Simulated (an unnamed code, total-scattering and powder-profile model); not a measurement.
**A powder scan of TiRuS2**

Simulated profile: kinematic lines, pseudo-Voigt shape with a Gaussian part from the instrument and a Lorentzian part 0.9λ/(D cos θ) + 4ε tan θ from the sample; no absorption or asymmetry.

Set-up: neutrons of λ = 2.41 Å; 5° to 90° in steps of 0.05°; instrument width H² = U tan²θ + V tan θ + W with U = 0.122, V = -0.0985, W = 0.188 deg²; strongest peak 100000 counts, Poisson noise, background 0.5 % of it at low angle. The phase is pure TiRuS2. A made-up structure: cell and coordinates come from a PBE relaxation of a made-up starting structure. Peaks picked from the smoothed scan:

```
2θ (°)  height  FWHM (°)
18.030   100.0     0.423
51.172     9.5     0.416
52.365     7.2     0.410
56.088     2.3     0.419
60.260    54.4     0.418
68.586    22.8     0.424
73.552     5.4     0.426
77.642     0.9     0.441
85.011    10.2     0.450
```

Picked widths are read at half the prominence, so those of peaks with close neighbours or at the end of the range are artefacts.

Q: What cell do the peaks give, and how far can it be trusted?

On hexagonal axes (1/d² = 4(h² + hk + k²)/(3a²) + l²/c²) the peaks free of neighbours at other d are 18.030° = 003, 51.172° = 101, 52.365° = 012, 60.260° = 015, 68.586° = 107, 73.552° = 018, 85.011° = 1 0 10. Least squares on the picked positions gives a = 3.2457 Å, c = 23.0717 Å, r.m.s. 0.0036° in 2θ. The other picked peaks are weak, overlap or lie at the end of the range, and are left out of the fit.

The simulation used a = 3.2458 Å, c = 23.0707 Å in R-3m, with an ideal sample; 10 lines above 0.2 % of the strongest lie in the range and 9 maxima were picked. The fitted edges miss the true ones by up to 0.0010 Å.

All indices obey -h+k+l=3n, so the lattice is rhombohedrally centred (R). The space group sets no further condition on zones or rows. Absences alone leave R3, R-3, R32, R3m and R-3m; intensities must choose among them.

Cost of the run (unnamed code, cell relaxation, PBE, TiRuS2, 4 atoms, k-mesh 9×9×9, cutoff 420 eV): 20 s of wall time on 4 threads of Arm Neoverse V1, shared host.

[Logs are printed without paths, hosts, clocks, repeated set-up lines and the standing remarks that a program may print on its own settings, such as how far it seeks lower states.]

[A formula made up here can match a known compound.]
